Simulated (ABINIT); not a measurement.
```xyz
5
Lattice="4.800 0.000 0.000 0.000 4.800 0.000 0.000 0.000 4.800" Properties=species:S:1:pos:R:3 pbc="T T T" subject="AlSbSe3 (Pm-3m): zone-centre phonons" method="DFT LDA, scalar-relativistic, plane waves, JTH PAW pseudopotentials" program="ABINIT 10.8.3" settings_of_one_run="cutoff 24 Ha, 6×6×6 k-mesh, ecutsm 3 Ha, nonlocal form spherical harmonics, fermi-dirac occupations, smearing width 0.01 Ha, q point (0, 0, 0), tolvrs 1.00e-10" notes="The structure was built from a prototype and need not be the compound’s stable phase. Spin-orbit coupling is left out, which can matter for the heavy elements here. In a metal the frequencies hang on the k mesh and the smearing, most of all near Kohn anomalies." space_group_after_relaxation="Pm-3m" volume_per_atom="22.1 Å³" highest_optical_zone_centre_mode_no_lo_to_term="357.1 cm⁻¹" lowest_optical_zone_centre_mode="-114.0 cm⁻¹" imaginary_optical_modes_at_the_zone_centre_no_q_mesh_in_this_session="yes"
Sb    0.000    0.000    0.000
Al    2.400    2.400    2.400
Se    2.400    2.400    0.000
Se    2.400    0.000    2.400
Se    0.000    2.400    2.400
```

Measured cost of this study's runs, whether or not they are used above (ABINIT, LDA, AlSbSe3, 5 atoms), on shared hosts:

| run | k-mesh | cutoff | hardware | runs | wall time |
| --- | --- | --- | --- | --- | --- |
| single point | 4×4×4 | 24 Ha | 4 MPI ranks of Arm Neoverse V2 | 1 | 17 s |
| relax cell and atoms | 4×4×4 | 19.2 Ha | 4 MPI ranks of Arm Neoverse V2 | 1 | 59 s |
| relax cell and atoms | 6×6×6 | 24 Ha | 4 MPI ranks of Arm Neoverse V2 | 1 | 2 min |
| single point | 6×6×6 | 24 Ha | 4 MPI ranks of Arm Neoverse V2 | 1 | 37 s |
| zone-centre linear response | 6×6×6 | 24 Ha | 4 MPI ranks of Arm Neoverse V2 | 1 | 5.9 min |
| zone-centre analysis | 6×6×6 | 24 Ha | 1 thread of Arm Neoverse V2 | 2 | 0.51 to 0.52 s each |

Each time is that of one step. Some steps read the files of earlier runs, which need not all be listed here.

[Host names and launcher messages were left out of these logs when they were recorded.]

[Logs are printed without paths, hosts, clocks, repeated set-up lines and the standing remarks that a program may print on its own settings, such as how far it seeks lower states.]

[Hosts, paths, dates, database ids (printed as entryN), source tags and the programs' standing remarks are cut or masked in the printed files.]
